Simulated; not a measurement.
# Thickness series of a TaC/MoSe2/TaC junction

How fast does the current through TaC/MoSe2/TaC fall with each added layer? Both electrodes are TaC rock salt(111); the barrier is MoSe2 3R layers (two layers in the relaxed core). In the first transport cell, after relaxation, the nearest pair of electrode and barrier is Ta–Se at 2.60 Å, along the normal, at the lower face and Ta–Se at 2.61 Å, along the normal, at the upper one. All share a net of side 3.168 Å, which strains the lower electrode by +0.0 % and the barrier by -4.0 %, against typed lattice constants near PBE's. The first steps treat the bulk electrodes alone.

Main program and level: unnamed code; PBE+D3(BJ) DFT, plane waves, PAW files, in the first sound run; inputs show where later runs differ.

This is a report of a sequence of runs, with most program output left out.

**1. Set-up**

Symmetry: Fm-3m, No. 225, cubic system. Conventional cell: a = 4.480 Å, b = 4.480 Å, c = 4.480 Å, α = 90.00°, β = 90.00°, γ = 90.00°. Ta has 6 C at 2.24 Å nearest. Nearest to C lie 6 Ta at 2.24 Å. Farther neighbours are not listed.

**2. The strained electrode**

The electrode is held to the junction's net and relaxed along the normal; its spacing is used for the ideal lead layers.

Input file input.yaml:

```yaml
crystal:
  lattice:
    - [3.168, 0.0, 0.0]
    - [-1.584, 2.7435684792, 0.0]
    - [0.0, 0.0, 7.7593104968]
  atoms:
    - { symbol: Ta, position: [0.0, 0.0, 0.0] }
    - { symbol: C, position: [0.3333333333, 0.6666666667, 0.1666666667] }
    - { symbol: Ta, position: [0.6666666667, 0.3333333333, 0.3333333333] }
    - { symbol: C, position: [0.0, 0.0, 0.5] }
    - { symbol: Ta, position: [0.3333333333, 0.6666666667, 0.6666666667] }
    - { symbol: C, position: [0.6666666667, 0.3333333333, 0.8333333333] }
kpoints:
  mp_grid: { grid: [12, 12, 4] }
scf:
  occupations: { method: fermi_dirac, width: 0.1 }
  max_iter: 150
hamiltonian:
  xc: pbe
  dispersion: d3bj
relax:
  f_tol: 0.01
  max_steps: 40
  cell: { fix: [a, b, angles] }
```

Run with:

```
> dft run input.yaml --threads 4 --pin off --max-ram 10240MiB --backend cpu --events-out ev --progress --plain --runs-dir out
```

Elapsed: 9 s, on 4 threads of Arm Neoverse V1, shared host; peak memory 0.47 GiB.

Relaxation path:

| step | energy less that of the first step (eV) | largest force component (eV/Å) | pressure (GPa) | volume (Å³) |
| --- | --- | --- | --- | --- |
| 1 | 0.0000 | 0.0000 | -7.66 | 67.44 |
| 2 | 0.0049 | 0.0000 | 2.05 | 65.49 |
| 3 | -0.0236 | 0.0000 | -3.50 | 66.56 |
| 4 | -0.0237 | 0.0000 | -3.34 | 66.53 |
| 5* | -0.0223 | 0.0000 | -3.37 | 66.53 |

Relaxation steps marked * repeat the geometry before them on a plane-wave basis chosen anew for their cell, so energy and pressure can jump there. Relaxation step 2 was tried and not accepted.

Forces are held to the 36 operations that the run works with; a distortion that breaks them can't arise in this run.

| cell as run | before | after | change |
| --- | --- | --- | --- |
| a (Å) | 3.168 | 3.168 | +0.0 % |
| b (Å) | 3.168 | 3.168 | +0.0 % |
| c (Å) | 7.759 | 7.655 | -1.3 % |
| volume (Å³/atom) | 11.24 | 11.09 | -1.3 % |

Final coordinates:

```cif
data_structure
_symmetry_space_group_name_H-M 'P 1'
_symmetry_Int_Tables_number 1
_cell_length_a 3.1680
_cell_length_b 3.1680
_cell_length_c 7.6548
_cell_angle_alpha 90.000
_cell_angle_beta 90.000
_cell_angle_gamma 120.000
_cell_volume 66.53
loop_
_atom_site_label
_atom_site_type_symbol
_atom_site_fract_x
_atom_site_fract_y
_atom_site_fract_z
_atom_site_occupancy
Ta1 Ta 0.00000 0.00000 0.00000 1
C2 C 0.33333 0.66667 0.16667 1
Ta3 Ta 0.66667 0.33333 0.33333 1
C4 C 0.00000 0.00000 0.50000 1
Ta5 Ta 0.33333 0.66667 0.66667 1
C6 C 0.66667 0.33333 0.83333 1
```

Numbers from this step:

```yaml
free_energy: -30555.9273 eV
fermi_energy: 19.96 eV
pressure: -3.371 GPa
```

**3. Relaxing the interfaces**

System of this step: TaC/MoSe2/TaC. The cell holds 14 atoms: 4 C, 4 Ta, 4 Se and 2 Mo. Cell: a = 3.168 Å, b = 3.168 Å, c = 39.366 Å, α = 90.0°, β = 90.0°, γ = 120.0°. Vacuum lies along c.

The starting distances are typed guesses, too rough for a quantity that is exponential in distance. A short slab in vacuum serves: only the barrier and the layers next to it are taken over, and later cells can add or drop layers in the barrier's middle. The dipole correction removes the field that unlike faces would set up across the vacuum. Dispersion is added because the sheets are held by van der Waals forces.

Input file input.yaml:

```yaml
crystal:
  lattice:
    - [3.168, 0.0, 0.0]
    - [-1.584, 2.7435684792, 0.0]
    - [0.0, 0.0, 39.3659771635]
  atoms:
    - { symbol: C, position: [0.0, 0.0, 0.2032211716] }
    - { symbol: Ta, position: [0.33333333, 0.66666667, 0.2360723418] }
    - { symbol: C, position: [0.66666667, 0.33333333, 0.268923512] }
    - { symbol: Ta, position: [0.0, 0.0, 0.3017746822] }
    - { symbol: Se, position: [0.0, 0.0, 0.3754423569] }
    - { symbol: Mo, position: [0.66666667, 0.33333333, 0.4178647765] }
    - { symbol: Se, position: [0.0, 0.0, 0.4602871961] }
    - { symbol: Se, position: [0.66666667, 0.33333333, 0.5397128039] }
    - { symbol: Mo, position: [0.33333333, 0.66666667, 0.5821352235] }
    - { symbol: Se, position: [0.66666667, 0.33333333, 0.6245576431] }
    - { symbol: Ta, position: [0.66666667, 0.33333333, 0.6982253178] }
    - { symbol: C, position: [0.0, 0.0, 0.731076488] }
    - { symbol: Ta, position: [0.33333333, 0.66666667, 0.7639276582] }
    - { symbol: C, position: [0.66666667, 0.33333333, 0.7967788284] }
kpoints:
  mp_grid: { grid: [8, 8, 1] }
scf:
  occupations: { method: fermi_dirac, width: 0.1 }
  max_iter: 150
hamiltonian:
  xc: pbe
  dispersion: d3bj
efield:
  axis: 3
  dipole_correction: true
relax:
  f_tol: 0.04
  max_steps: 60
output:
  forces: true
```

The job ended after 56 s (4 threads; peak memory 1.1 GiB).

Relaxation path:

| step | energy less that of the first step (eV) | largest force component (eV/Å) |
| --- | --- | --- |
| 1 | 0.0000 | 3.2588 |
| 2 | -1.4674 | 1.5922 |
| 3 | -1.9212 | 0.5171 |
| 4 | -1.9578 | 0.3170 |
| 5 | -1.9854 | 0.3947 |
| 6 | -1.9916 | 0.0394 |
| 7 | -1.9917 | 0.0389 |

The run keeps the 6 symmetry operations that it works with, so distortions that break them were not tested.

The atoms that moved most (Å):

| atom | dx | dy | dz | length |
| --- | --- | --- | --- | --- |
| C1 | 0.000 | 0.000 | 0.579 | 0.579 |
| C14 | 0.000 | 0.000 | -0.574 | 0.574 |
| C3 | 0.000 | 0.000 | 0.473 | 0.473 |
| C12 | 0.000 | 0.000 | -0.456 | 0.456 |
| Ta13 | 0.000 | 0.000 | -0.250 | 0.250 |
| Ta2 | 0.000 | 0.000 | 0.247 | 0.247 |
| Ta11 | 0.000 | 0.000 | -0.234 | 0.234 |
| Ta4 | 0.000 | 0.000 | 0.234 | 0.234 |

Numbers from this step:

```yaml
free_energy: -72528.0293 eV
fermi_energy: 6.874 eV
work_function_upper_face: 6.761 eV
work_function_lower_face: 6.792 eV
dipole_moment: 0.001483 e·Å
dipole_field: 7.84e-4 V/Å
```

The largest force component on a free atom ends at 0.039 eV/Å. The work functions of the outer faces are 6.79 and 6.76 eV.

**4. T(E) of the junction**

This step: PBE DFT, plane waves, PAW files; ballistic transmission by layer matching between semi-infinite leads.

System of this step: TaC/MoSe2/TaC. The cell holds 36 atoms: 16 Ta, 14 C, 4 Se and 2 Mo. Its edges and angles: a = 3.168 Å, b = 3.168 Å, c = 64.435 Å, α = 90.0°, β = 90.0°, γ = 120.0°. Regions: left electrode, 15 atoms (8 Ta and 7 C); barrier, 6 atoms (4 Se and 2 Mo); right electrode, 15 atoms (8 Ta and 7 C). Vacuum lies along c.

The relaxed core is set between ideal electrode layers (this cell holds 6 atomic planes between the electrodes; where that differs from the relaxed slab, whole periods were copied in or cut out without a new relaxation), which the solver continues as semi-infinite leads. A wide energy window on a coarse mesh (12×12) shows where the Fermi level lies against the barrier's bands; the projected density of states shows how far the metals' states reach in.

Input file input.yaml:

```yaml
crystal:
  lattice:
    - [3.168, 0.0, 0.0]
    - [-1.584, 2.7435684792, 0.0]
    - [0.0, 0.0, 64.4352419118]
  atoms:
    - { symbol: Ta, position: [0.33333333, 0.66666667, 0.1086362027] }
    - { symbol: C, position: [0.66666667, 0.33333333, 0.1284359748] }
    - { symbol: Ta, position: [0.0, 0.0, 0.1482357469] }
    - { symbol: C, position: [0.33333333, 0.66666667, 0.1680355191] }
    - { symbol: Ta, position: [0.66666667, 0.33333333, 0.1878352912] }
    - { symbol: C, position: [0.0, 0.0, 0.2076350633] }
    - { symbol: Ta, position: [0.33333333, 0.66666667, 0.2274348355] }
    - { symbol: C, position: [0.66666667, 0.33333333, 0.2472346076] }
[... 24 atom lines left out ...]
    - { symbol: C, position: [0.33333333, 0.66666667, 0.8319644809] }
    - { symbol: Ta, position: [0.66666667, 0.33333333, 0.8517642531] }
    - { symbol: C, position: [0.0, 0.0, 0.8715640252] }
    - { symbol: Ta, position: [0.33333333, 0.66666667, 0.8913637973] }
kpoints:
  mp_grid: { grid: [12, 12, 1] }
scf:
  occupations: { method: fermi_dirac, width: 0.1 }
  max_iter: 150
hamiltonian:
  xc: pbe
output:
  transmission:
    kmesh: [12, 12]
    e_range: [-2, 3]
    de: 0.1
    leads: [[6, 8], [28, 30]]
  dos: { projected: true, e_range: [-6, 5], de: 0.05 }
  write_potential: true
  write_density: true
  volumetric_format: npy
  elf: true
```

Elapsed: 4.4 min, on 4 threads; peak memory 4.1 GiB.

This step gave:

* free energy: -194235.0278 eV
* Fermi energy: 14.31 eV
* level to which the leads are filled: 0 eV from the Fermi level
* transmission at the Fermi level (a spin, zone mean): 0.05072
* channels of the lower lead: 1.208
* channels of the upper lead: 1.208
* potential step in the lower lead: 42.6 meV
* potential step in the upper lead: 82.2 meV

One spin. Transmission, zone mean against energy, zero at the Fermi level:

energy (eV), transmission, zone mean and a bar:
```
    -2.00      0.000 
    -1.80      0.000 
    -1.50      0.001 
    -1.30      0.005 
    -1.00      0.043 ###
    -0.80      0.003 
    -0.60      0.009 #
    -0.30      0.006 
    -0.10      0.012 #
     0.00      0.051 ###
     0.10      0.125 ########
     0.40      0.135 #########
     0.60      0.177 ############
     0.90      0.363 ########################
     1.10      0.353 ########################
     1.30      0.310 #####################
     1.60      0.362 ########################
     1.70      0.447 ##############################
     1.80      0.405 ###########################
     2.00      0.257 #################
     2.20      0.273 ##################
     2.30      0.180 ############
     2.50      0.285 ###################
     2.80      0.335 ######################
     3.00      0.263 ##################
```

One spin. The open channels, zone mean by energy, zero at the Fermi level:

| energy (eV) | lower lead | upper lead |
| --- | --- | --- |
| -2.00 | 0.375 | 0.375 |
| -1.80 | 0.479 | 0.479 |
| -1.70 | 0.542 | 0.542 |
| -1.50 | 0.583 | 0.583 |
| -1.30 | 0.861 | 0.861 |
| -1.10 | 0.979 | 0.979 |
| -1.00 | 0.979 | 0.979 |
| -0.80 | 0.965 | 0.965 |
| -0.60 | 1.13 | 1.13 |
| -0.40 | 1.17 | 1.17 |
| -0.30 | 1.25 | 1.25 |
| -0.10 | 1.21 | 1.21 |
| 0.00 | 1.21 | 1.21 |
| 0.10 | 1.38 | 1.38 |
| 0.20 | 1.38 | 1.38 |
| 0.40 | 1.33 | 1.33 |
| 0.60 | 1.5 | 1.5 |
| 0.80 | 1.68 | 1.68 |
| 0.90 | 1.68 | 1.68 |
| 1.10 | 1.89 | 1.89 |
| 1.30 | 1.97 | 1.97 |
| 1.40 | 1.89 | 1.89 |
| 1.60 | 1.76 | 1.81 |
| 1.80 | 1.89 | 1.89 |
| 2.00 | 2.18 | 2.18 |
| 2.10 | 2.35 | 2.35 |
| 2.30 | 2.39 | 2.39 |
| 2.50 | 2.43 | 2.43 |
| 2.70 | 2.47 | 2.47 |
| 2.80 | 2.31 | 2.33 |
| 3.00 | 2.15 | 2.10 |

Transmission over k1 and k2. At 0.0000 eV from the Fermi level; zeros and values more than six decades under the largest are shown at that floor.

log10 of the mean of each cell; the least values stand at a floor. Values, 12 rows by 12 columns:
```
-5.1 -4.6 -4.3 -0.6 -0.6 -4.3 -4.6 -5.1 -4.6 -3.9 -3.9 -4.6
-4.0 -4.3 -4.4 -2.4 -1.2 -2.4 -4.4 -4.3 -4.0 -3.9 -6.5 -3.9
-2.2 -0.6 -2.4 -3.6 -0.5 -0.5 -3.6 -2.4 -0.6 -2.2 -3.9 -3.9
-4.0 -0.6 -1.2 -0.5 -3.9 -4.8 -3.9 -0.5 -1.2 -0.6 -4.0 -4.6
-5.1 -4.3 -2.4 -0.5 -4.8 -6.5 -6.5 -4.8 -0.5 -2.4 -4.3 -5.1
-5.9 -4.6 -4.4 -3.6 -3.9 -6.5 -6.5 -6.5 -3.9 -3.6 -4.4 -4.6
-5.1 -5.1 -4.3 -2.4 -0.5 -4.8 -6.5 -6.5 -4.8 -0.5 -2.4 -4.3
-4.0 -4.6 -4.0 -0.6 -1.2 -0.5 -3.9 -4.8 -3.9 -0.5 -1.2 -0.6
-2.2 -3.9 -3.9 -2.2 -0.6 -2.4 -3.6 -0.5 -0.5 -3.6 -2.4 -0.6
-4.0 -3.9 -6.5 -3.9 -4.0 -4.3 -4.4 -2.4 -1.2 -2.4 -4.4 -4.3
-5.1 -4.6 -3.9 -3.9 -4.6 -5.1 -4.6 -4.3 -0.6 -0.6 -4.3 -4.6
-5.9 -5.1 -4.0 -2.2 -4.0 -5.1 -5.9 -5.1 -4.0 -2.2 -4.0 -5.1
```
Columns: k1 (b1) from -0.5 to 0.417; rows upwards: k2 (b2) from -0.5 to 0.417.

Open channels of the lower lead over k1 and k2. At 0.0000 eV from the Fermi level.

Ten even steps from '_' (0.00) to '@' (3.00):
```
------****--------------
--------------------__--
****------------****----
--**----**--**----**----
----------****----------
--------****@@****------
------------****--------
------**----**--**----**
**----****------------**
----__------------------
----------------****----
------**----------**----
```
Columns: k1 (b1) from -0.5 to 0.417; rows upwards: k2 (b2) from -0.5 to 0.417.

Projected DOS an atom over height of the atomic layer and energy from the Fermi level. Layers: Ta C Ta C Ta C Ta C Ta C Ta C Ta C Ta Se Mo Se Se Mo Se Ta C Ta C Ta C Ta C Ta C Ta C Ta C Ta; projections on atoms miss part of the total, and the computed bands can run out at the top of the range; a column is the mean of 3 neighbouring layers, the last of those left over.

Values in states/eV, 22 rows by 12 columns, each cell a mean:
```
1.02 0.42 0.80 0.45 0.52 1.05 1.16 0.54 0.45 0.77 0.42 1.01
0.78 0.37 0.57 0.41 0.47 1.24 1.18 0.47 0.38 0.55 0.35 0.74
0.57 0.37 0.47 0.36 0.42 0.94 0.85 0.44 0.39 0.51 0.39 0.61
0.45 0.35 0.48 0.37 0.38 0.48 0.47 0.37 0.36 0.47 0.34 0.44
0.46 0.33 0.38 0.38 0.36 0.25 0.25 0.37 0.38 0.38 0.33 0.46
0.44 0.24 0.32 0.23 0.27 0.13 0.12 0.26 0.24 0.32 0.24 0.44
0.74 0.26 0.39 0.24 0.46 0.10 0.13 0.49 0.24 0.39 0.27 0.73
0.62 0.19 0.32 0.18 0.69 0.17 0.19 0.66 0.17 0.31 0.19 0.62
0.80 0.21 0.26 0.22 0.66 0.34 0.27 0.60 0.21 0.27 0.21 0.81
0.37 0.16 0.14 0.15 0.29 0.84 0.89 0.43 0.16 0.14 0.16 0.38
0.36 0.27 0.23 0.27 0.41 0.58 0.64 0.33 0.28 0.23 0.27 0.34
0.13 0.17 0.15 0.19 0.17 0.80 0.79 0.15 0.18 0.15 0.17 0.14
0.07 0.12 0.12 0.11 0.07 0.94 0.89 0.08 0.11 0.12 0.12 0.07
0.18 0.20 0.17 0.22 0.13 0.70 0.68 0.14 0.21 0.17 0.20 0.18
0.28 0.29 0.28 0.29 0.20 0.79 0.83 0.21 0.29 0.28 0.29 0.28
0.56 0.43 0.41 0.42 0.34 0.96 0.93 0.34 0.41 0.41 0.42 0.55
0.85 0.51 0.46 0.56 0.57 0.74 0.78 0.65 0.58 0.47 0.52 0.87
0.92 0.80 0.85 0.89 1.01 0.65 0.63 1.00 0.84 0.82 0.78 0.91
1.15 1.48 1.57 1.56 1.52 0.70 0.67 1.48 1.53 1.57 1.48 1.15
0.63 1.60 1.48 1.42 0.89 0.79 0.85 0.86 1.47 1.50 1.60 0.62
0.61 0.43 0.42 0.43 0.44 0.59 0.52 0.44 0.44 0.42 0.45 0.62
0.36 0.34 0.32 0.37 0.45 0.53 0.54 0.45 0.36 0.32 0.34 0.35
```
Columns: height of the atomic layer (Å) from 8.28 to 56.2 (not evenly spaced); rows upwards: energy from the Fermi level (eV) from -6 to 2.1.

At the Fermi level the transmission is 0.051, as a zone mean for one spin on this coarse mesh. At the Fermi level the layers of this cell's barrier hold from 0.048 to 0.23 states an eV and atom. In the worse lead the potential repeats within 82 meV, which the program flags as too much for a lead, so G carries that doubt.

**5. Conductance on a fine mesh, 36 atoms**

The conductance needs T(E) within ten thermal energies of the Fermi level, on steps under 1.5 kT, and a finer mesh (30×30), since the current can rest on few wavevectors.

input.yaml: that of step 4 with these lines changed.

```diff
@@ -51,10 +51,5 @@
   transmission:
-    kmesh: [12, 12]
-    e_range: [-2, 3]
-    de: 0.1
+    kmesh: [30, 30]
+    e_range: [-0.26, 0.27]
+    de: 0.0375
     leads: [[6, 8], [28, 30]]
-  dos: { projected: true, e_range: [-6, 5], de: 0.05 }
-  write_potential: true
-  write_density: true
-  volumetric_format: npy
-  elf: true
```

The job ended after 4.8 min (4 threads; peak memory 3.5 GiB).

Numbers from this step:

```yaml
transmission_at_the_fermi_level_a_spin_zone_mean: 0.04589
channels_of_the_lower_lead: 1.28
channels_of_the_upper_lead: 1.28
ballistic_conductance_of_the_lower_lead: 1.13e15 S/m²
ballistic_conductance_of_the_upper_lead: 1.13e15 S/m²
junction_conductance: 3.87e13 S/m²
error_estimates_by_source_in_the_log_s_order: 0.9, 0, 32.4, 121.5, 13.5 %
resistance_area_product_beyond_the_leads: 0.02495 Ω um²
```

One spin. Transmission, zone mean against energy, zero at the Fermi level:

| energy (eV) | transmission, zone mean |
| --- | --- |
| -0.260 | 0.00700 |
| -0.223 | 0.00899 |
| -0.185 | 0.0118 |
| -0.147 | 0.0143 |
| -0.110 | 0.0178 |
| -0.072 | 0.0245 |
| -0.035 | 0.0333 |
| 0.003 | 0.0459 |
| 0.040 | 0.0549 |
| 0.077 | 0.0597 |
| 0.115 | 0.0750 |
| 0.152 | 0.0910 |
| 0.190 | 0.106 |
| 0.228 | 0.103 |
| 0.265 | 0.111 |

One spin. Open channels, zone mean against energy, zero at the Fermi level:

| energy (eV) | lower lead | upper lead |
| --- | --- | --- |
| -0.260 | 1.19 | 1.19 |
| -0.223 | 1.22 | 1.22 |
| -0.185 | 1.25 | 1.25 |
| -0.147 | 1.25 | 1.25 |
| -0.110 | 1.23 | 1.24 |
| -0.072 | 1.23 | 1.23 |
| -0.035 | 1.25 | 1.25 |
| 0.003 | 1.28 | 1.28 |
| 0.040 | 1.29 | 1.29 |
| 0.077 | 1.31 | 1.31 |
| 0.115 | 1.35 | 1.35 |
| 0.152 | 1.35 | 1.35 |
| 0.190 | 1.38 | 1.38 |
| 0.228 | 1.35 | 1.35 |
| 0.265 | 1.37 | 1.37 |

Transmission over k1 and k2. At 0.0025 eV from the Fermi level; zeros and values more than six decades under the largest are shown at that floor.

log10 of the mean of each cell; the least values stand at a floor. Values, 12 rows by 16 columns:
```
-5.0 -4.8 -4.6 -1.9 -0.7 -0.8 -2.5 -4.8 -4.8 -5.0 -5.0 -4.1 -3.3 -3.8 -5.1 -5.0
-4.4 -4.5 -4.6 -2.6 -0.7 -0.6 -1.1 -3.6 -4.6 -4.6 -4.4 -4.3 -4.3 -5.0 -4.5 -4.3
-1.8 -1.0 -1.3 -2.2 -2.3 -1.0 -0.7 -1.7 -3.7 -2.0 -1.1 -1.2 -2.2 -4.0 -4.4 -3.2
-1.9 -0.5 -0.5 -1.3 -1.2 -1.4 -0.8 -1.7 -2.9 -1.1 -0.8 -0.4 -1.0 -3.6 -5.0 -4.2
-4.7 -2.2 -1.1 -1.3 -0.4 -2.7 -4.8 -5.0 -4.3 -0.9 -0.6 -1.1 -1.3 -3.6 -5.3 -5.0
-5.0 -4.7 -3.9 -2.7 -1.7 -3.0 -4.9 -6.1 -6.1 -5.1 -1.9 -2.0 -2.9 -4.1 -4.8 -4.9
-5.1 -4.9 -4.7 -3.3 -1.8 -1.1 -1.2 -5.0 -6.1 -6.0 -4.4 -1.2 -1.0 -1.9 -3.4 -4.8
-4.6 -4.9 -4.5 -1.9 -0.7 -0.9 -0.5 -1.4 -4.1 -4.6 -4.0 -0.8 -0.6 -1.1 -0.7 -1.8
-2.7 -4.0 -4.3 -2.4 -0.8 -0.5 -1.1 -2.3 -2.9 -0.7 -0.6 -1.6 -2.5 -1.1 -0.5 -0.8
-3.1 -3.7 -4.8 -3.7 -2.7 -1.9 -2.5 -3.7 -3.8 -1.4 -1.2 -1.4 -1.9 -3.5 -2.3 -2.0
-5.3 -5.0 -4.6 -4.1 -4.3 -5.1 -5.2 -4.9 -4.7 -3.1 -0.7 -0.4 -1.0 -3.7 -4.9 -5.0
-5.2 -5.0 -4.4 -3.0 -2.7 -4.0 -5.1 -5.1 -4.9 -4.9 -2.3 -1.1 -1.4 -3.5 -5.2 -4.9
```
Columns: k1 (b1) from -0.5 to 0.467; rows upwards: k2 (b2) from -0.5 to 0.467.

G = 3.9e13 S/m² (1/G = 0.0258 Ω µm²). The largest error estimate is 122 %, from the leads' potential steps. In the worse lead the potential repeats within 82 meV, which the program flags as too much for a lead, so G carries that doubt. By hand, Landauer's formula with T at one energy: G = (e²/h) ΣT / A = 3.874e-5 S × 0.0918 / 8.692 Å² = 4.1e13 S/m², with T summed over both spins. The printed value averages T over the Fermi window and is 0.95 times this.

[end of part 1 of 2]

[Logs are printed without paths, hosts, clocks, repeated set-up lines and the standing remarks that a program may print on its own settings, such as how far it seeks lower states.]

[Hosts, paths, dates, database ids (printed as entryN), source tags and the programs' standing remarks are cut or masked in the printed files.]
